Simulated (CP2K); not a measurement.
## Core excitations of 4-methylpyridine

Aim: the absorption lines of gas-phase 4-methylpyridine (N K edge), atom by atom, and how they depend on functional, basis and the core-level correction.

Calculated with CP2K 2026.2; linear-response TDDFT with core-valence separation, all-electron GAPW.

Most raw output is cut from this account.

## (1) Starting point

Bond lengths: C1–C2 1.498 Å, C2–C3 1.396 Å, C3–C4 1.387 Å, C4–N5 1.350 Å, N5–C6 1.350 Å, C2–C7 1.396 Å, C6–C7 1.387 Å, C1–H8 1.094 Å, C1–H9 1.095 Å, C1–H10 1.095 Å, C3–H11 1.085 Å, C4–H12 1.086 Å, C6–H13 1.086 Å, C7–H14 1.085 Å. Angles: C1–C2–C3 120.7°, C1–C2–C7 120.7°, C3–C2–C7 118.5°, C2–C1–H8 110.0°, C2–C1–H9 110.9°, C2–C1–H10 110.9°, H8–C1–H9 108.9°, H8–C1–H10 108.9°, H9–C1–H10 107.2°, C2–C3–C4 118.6°, C2–C3–H11 121.4°, C4–C3–H11 120.0°, C3–C4–N5 123.9°, C3–C4–H12 120.9°.

## (2) Relaxing the start structure

The start structure is a rough guess, built from the bonding pattern.

Input file run.inp:

```
&GLOBAL
  PROJECT mol
  RUN_TYPE GEO_OPT
  PRINT_LEVEL LOW
  PREFERRED_DIAG_LIBRARY SCALAPACK
&END GLOBAL
&MOTION
  &GEO_OPT
    OPTIMIZER BFGS
    MAX_ITER 60
    MAX_FORCE 6.0E-4
    MAX_DR 6.0E-3
    RMS_DR 3.0E-3
  &END GEO_OPT
&END MOTION
&FORCE_EVAL
  &DFT
    BASIS_SET_FILE_NAME BASIS_MOLOPT_UZH
    POTENTIAL_FILE_NAME POTENTIAL_UZH
    CHARGE 0
    &MGRID
      CUTOFF 320
      REL_CUTOFF 40
    &END MGRID
    &SCF
      EPS_SCF 1.0E-6
      MAX_SCF 60
    &END SCF
    &XC
      &XC_FUNCTIONAL PBE
      &END XC_FUNCTIONAL
    &END XC
  &END DFT
  &SUBSYS
    &CELL
      ABC 12 12 12
      PERIODIC XYZ
    &END CELL
    &TOPOLOGY
      &CENTER_COORDINATES
      &END CENTER_COORDINATES
    &END TOPOLOGY
    &COORD
      C     1.998000   -0.129000    0.099300
      C     0.503800   -0.030200    0.049300
      C    -0.124500    1.205000   -0.120200
      C    -1.509000    1.242000   -0.193000
      N    -2.296100    0.147800   -0.118800
      C    -1.667300   -1.037400    0.030500
      C    -0.289900   -1.176900    0.113400
      H     2.399100   -0.256000   -0.911000
      H     2.434400    0.772200    0.542700
      H     2.312800   -0.978600    0.714400
      H     0.446600    2.124300   -0.194200
      H    -2.036500    2.183000   -0.319600
      H    -2.320300   -1.903800    0.081200
      H     0.148900   -2.162500    0.226200
    &END COORD
    &KIND C
      BASIS_SET TZV2P-MOLOPT-PBE-GTH-q4
      POTENTIAL GTH-PBE-q4
    &END KIND
    &KIND N
      BASIS_SET TZV2P-MOLOPT-PBE-GTH-q5
      POTENTIAL GTH-PBE-q5
    &END KIND
    &KIND H
      BASIS_SET TZV2P-MOLOPT-PBE-GTH-q1
      POTENTIAL GTH-PBE-q1
    &END KIND
  &END SUBSYS
&END FORCE_EVAL
```

Started as:

```sh
OMP_NUM_THREADS=2 cp2k.psmp -i run.inp -o run.out
```

The job ended after 3.2 min (2 threads of Arm Neoverse V1, shared host; peak memory 1 GiB).

The optimisation converged. Bond lengths (Å): C1–C2 1.504, C2–C3 1.401, C2–C7 1.401, C3–C4 1.397, C4–N5 1.346, N5–C6 1.346, C6–C7 1.397, C–H 1.091 to 1.101.

## (3) N K edge, PBEh(45%), aug-cc-pVDZ

One atom of each bonding pattern is excited: N5 (bonded to 2 C).

Input file run.inp:

```
&GLOBAL
  PROJECT mol
  RUN_TYPE ENERGY
  PRINT_LEVEL LOW
  PREFERRED_DIAG_LIBRARY SCALAPACK
&END GLOBAL
&FORCE_EVAL
  &DFT
    BASIS_SET_FILE_NAME EMSL_BASIS_SETS
    POTENTIAL_FILE_NAME POTENTIAL
    AUTO_BASIS RI_XAS MEDIUM
    CHARGE 0
    &MGRID
      CUTOFF 300
      REL_CUTOFF 50
      NGRIDS 5
    &END MGRID
    &QS
      METHOD GAPW
    &END QS
    &POISSON
      PERIODIC NONE
      PSOLVER WAVELET
    &END POISSON
    &SCF
      SCF_GUESS ATOMIC
      EPS_SCF 1.0E-07
      MAX_SCF 60
    &END SCF
    &XC
      &XC_FUNCTIONAL
        &HYB_GGA_XC_PBEH
          _BETA 0.45
        &END HYB_GGA_XC_PBEH
      &END XC_FUNCTIONAL
      &HF
        FRACTION 0.45
        &MEMORY
          MAX_MEMORY 4800
        &END MEMORY
      &END HF
    &END XC
    &XAS_TDP
      &DONOR_STATES
        DEFINE_EXCITED BY_INDEX
        ATOM_LIST 5
        STATE_TYPES 1s
        N_SEARCH 7
        LOCALIZE
      &END DONOR_STATES
      TAMM_DANCOFF T
      N_EXCITED 30
      GRID N 150 200
      &KERNEL
        RI_REGION 3
        &XC_FUNCTIONAL
          &HYB_GGA_XC_PBEH
            _BETA 0.45
          &END HYB_GGA_XC_PBEH
        &END XC_FUNCTIONAL
        &EXACT_EXCHANGE
          FRACTION 0.45
        &END EXACT_EXCHANGE
      &END KERNEL
    &END XAS_TDP
    &LOCALIZE
    &END LOCALIZE
  &END DFT
  &SUBSYS
    &CELL
      ABC 13 13 13
      PERIODIC NONE
    &END CELL
    &TOPOLOGY
      &CENTER_COORDINATES
      &END CENTER_COORDINATES
    &END TOPOLOGY
    &COORD
      C     2.015385   -0.126621    0.113346
      C     0.515965   -0.031381    0.043555
      C    -0.136278    1.197895   -0.120802
      C    -1.529754    1.233341   -0.208576
      N    -2.318294    0.144851   -0.142340
      C    -1.686012   -1.031785    0.019799
      C    -0.299021   -1.168871    0.117567
      H     2.441154   -0.254455   -0.893953
      H     2.457022    0.782811    0.540369
      H     2.336184   -0.987155    0.714258
      H     0.435744    2.125442   -0.175710
      H    -2.045466    2.188768   -0.337418
      H    -2.328004   -1.915012    0.076102
      H     0.141375   -2.157827    0.253804
    &END COORD
    &KIND C
      BASIS_SET aug-cc-pVDZ
      POTENTIAL ALL
    &END KIND
    &KIND N
      BASIS_SET aug-cc-pVDZ
      POTENTIAL ALL
    &END KIND
    &KIND H
      BASIS_SET aug-cc-pVDZ
      POTENTIAL ALL
    &END KIND
  &END SUBSYS
&END FORCE_EVAL
```

Elapsed: 1.8 min, on 2 threads; peak memory 2.5 GiB.

224 basis functions. The leading line of an atom is its first one with 35 % of the strongest within 2.5 eV of its lowest line over the strength cut. The first lines with a strength over 0.0015, states within 0.01 eV together:

```
              atom  energy (eV)  states  strength, one atom
N5 (bonded to 2 C)       394.87       1              0.0512
                         400.65       1              0.0025
                         401.68       1              0.0041
                         402.03       2              0.0056
                         402.24       1              0.0041
                         402.48       1              0.0038
                         402.70       1              0.0018
```

On this uncorrected scale the thresholds (GW2X ionisation energy less its shift, from the run below) lie at N5 400.4 eV; lines above them are discretised continuum.

Broadened with Gaussians of full width 0.5 eV, alike atoms added (oscillator strength per eV; rows of zeros left out):

```
E (eV)    sum
394.25  0.001
394.50  0.021
394.75  0.081
395.00  0.080
395.25  0.020
395.50  0.001
399.50  0.002
399.75  0.002
400.00  0.002
400.25  0.004
400.50  0.006
400.75  0.005
401.00  0.002
401.25  0.002
401.50  0.007
401.75  0.015
402.00  0.020
402.25  0.020
402.50  0.018
402.75  0.015
403.00  0.011
403.25  0.009
403.50  0.011
403.75  0.024
```

## (4) GW2X correction, N K edge

Changed: GW2X switched on. The orbitals of the earlier run with this functional and basis are copied in, so most of the SCF is skipped.

Changes to run.inp since step 3:

```diff
@@ -25,3 +25,3 @@
     &SCF
-      SCF_GUESS ATOMIC
+      SCF_GUESS RESTART
       EPS_SCF 1.0E-07
@@ -64,2 +64,4 @@
       &END KERNEL
+      &GW2X
+      &END GW2X
     &END XAS_TDP
```

Elapsed: 37 s, on 2 threads; peak memory 2.6 GiB.

The closing ENERGY line (-285.750 Ha) differs from the SCF total energy (-287.321 Ha); it is printed after the GW2X step and isn't used here.

Against PBEh(45%) in aug-cc-pVDZ, the leading line moves by +4.80 eV, to 399.67 eV.

```
atom  GW2X shift (eV)  core ionisation energy (eV)  leading line (eV)  term value (eV)
  N5             4.80                       405.23             399.67             5.56
```

## (5) Another functional, N K edge

Changed: functional from PBEh(45%) to PBEh(60%).

Changes to run.inp since step 3:

```diff
@@ -32,3 +32,3 @@
         &HYB_GGA_XC_PBEH
-          _BETA 0.45
+          _BETA 0.60
         &END HYB_GGA_XC_PBEH
@@ -36,3 +36,3 @@
       &HF
-        FRACTION 0.45
+        FRACTION 0.6
         &MEMORY
@@ -57,3 +57,3 @@
           &HYB_GGA_XC_PBEH
-            _BETA 0.45
+            _BETA 0.60
           &END HYB_GGA_XC_PBEH
@@ -61,3 +61,3 @@
         &EXACT_EXCHANGE
-          FRACTION 0.45
+          FRACTION 0.6
         &END EXACT_EXCHANGE
```

Elapsed: 2 min, on 2 threads; peak memory 2.5 GiB.

Against PBEh(45%) in aug-cc-pVDZ, the leading line moves by +4.79 eV, to 399.66 eV; the strength of N5's goes from 0.0512 to 0.0592. The next line of N5 over the strength cut lies 6.26 eV higher, against 5.78.

## (6) Another basis, N K edge

Changed: basis from aug-cc-pVDZ to 6-311G**.

Changes to run.inp since step 3:

```diff
@@ -94,3 +94,3 @@
     &KIND C
-      BASIS_SET aug-cc-pVDZ
+      BASIS_SET 6-311G**
       POTENTIAL ALL
@@ -98,3 +98,3 @@
     &KIND N
-      BASIS_SET aug-cc-pVDZ
+      BASIS_SET 6-311G**
       POTENTIAL ALL
@@ -102,3 +102,3 @@
     &KIND H
-      BASIS_SET aug-cc-pVDZ
+      BASIS_SET 6-311G**
       POTENTIAL ALL
```

Run time: 52 s. Hardware: 2 threads; peak memory 1.5 GiB.

Against PBEh(45%) in aug-cc-pVDZ, the leading line moves by -0.49 eV, to 394.38 eV; the strength of N5's goes from 0.0512 to 0.0537. The next line of N5 over the strength cut lies 6.42 eV higher, against 5.78.

```
              atom  energy (eV)  states  strength, one atom
N5 (bonded to 2 C)       394.38       1              0.0537
                         400.80       1              0.0027
                         401.15       1              0.0073
                         401.71       1              0.0093
```

## (7) Full TDDFT, N K edge

Changed: the Tamm–Dancoff approximation dropped. The orbitals of the earlier run with this functional and basis are copied in, so most of the SCF is skipped.

Changes to run.inp since step 3:

```diff
@@ -25,3 +25,3 @@
     &SCF
-      SCF_GUESS ATOMIC
+      SCF_GUESS RESTART
       EPS_SCF 1.0E-07
@@ -50,3 +50,3 @@
       &END DONOR_STATES
-      TAMM_DANCOFF T
+      TAMM_DANCOFF F
       N_EXCITED 30
```

The job ended after 34 s (2 threads; peak memory 2.5 GiB).

Against PBEh(45%) in aug-cc-pVDZ, the leading lines stay where they were.

## (8) Scalar relativity, N K edge

Changed: relativity from none to ZORA.

Changes to run.inp since step 3:

```diff
@@ -29,2 +29,7 @@
     &END SCF
+    &RELATIVISTIC
+      METHOD ZORA
+      ZORA_TYPE MP
+      TRANSFORMATION ATOM
+    &END RELATIVISTIC
     &XC
```

Run time: 1.8 min. Hardware: 2 threads; peak memory 2.5 GiB.

Against PBEh(45%) in aug-cc-pVDZ, the leading line moves by +0.55 eV, to 395.42 eV.

## (9) Another input, N K edge

In this try the input is made faulty on purpose, to show what that does.

Changes to run.inp since step 3:

```diff
@@ -70,3 +70,3 @@
     &CELL
-      ABC 13 13 13
+      ABC 7 7 7
       PERIODIC NONE
```

The job ended after 2.9 min (2 threads; peak memory 1.6 GiB).

The fault put into the input: the box is far too small for the diffuse states.

## (10) The N K edge level by level

```
           level  exact exchange (%)  N5 (eV)
       PBEh(45%)                  45   394.87
       PBEh(60%)                  60   399.66
PBEh(45%) + GW2X                  45   399.67
```

Leading lines.

## (11) Results

```yaml
n_1s_ionisation_energy_pbeh_45_gw2x: N5 405.23 eV
n_k_edge_leading_lines_pbeh_45_gw2x: N5 399.67 eV
```

What this shows: ZORA raises the N K line by 0.55 eV in this basis. At the N K edge the leading line of N5 moves from 394.9 eV (PBEh(45%)) to 399.7 eV (PBEh(60%)); with GW2X it lies at 399.7 eV (PBEh(45%)). Lines are vertical, at one geometry, with no vibrational structure. GW2X ionisation energies and lines can be off by 1 to 2 eV either way, and a good line position may hide errors that cancel. These values hold no scalar relativity, about 0.2 eV for N 1s. Rydberg lines, and the discretised continuum above threshold, depend on the basis and the box.

[Logs are printed without paths, hosts, clocks, repeated set-up lines and the standing remarks that a program may print on its own settings, such as how far it seeks lower states.]

[Hosts, paths, dates, database ids (printed as entryN), source tags and the programs' standing remarks are cut or masked in the printed files.]
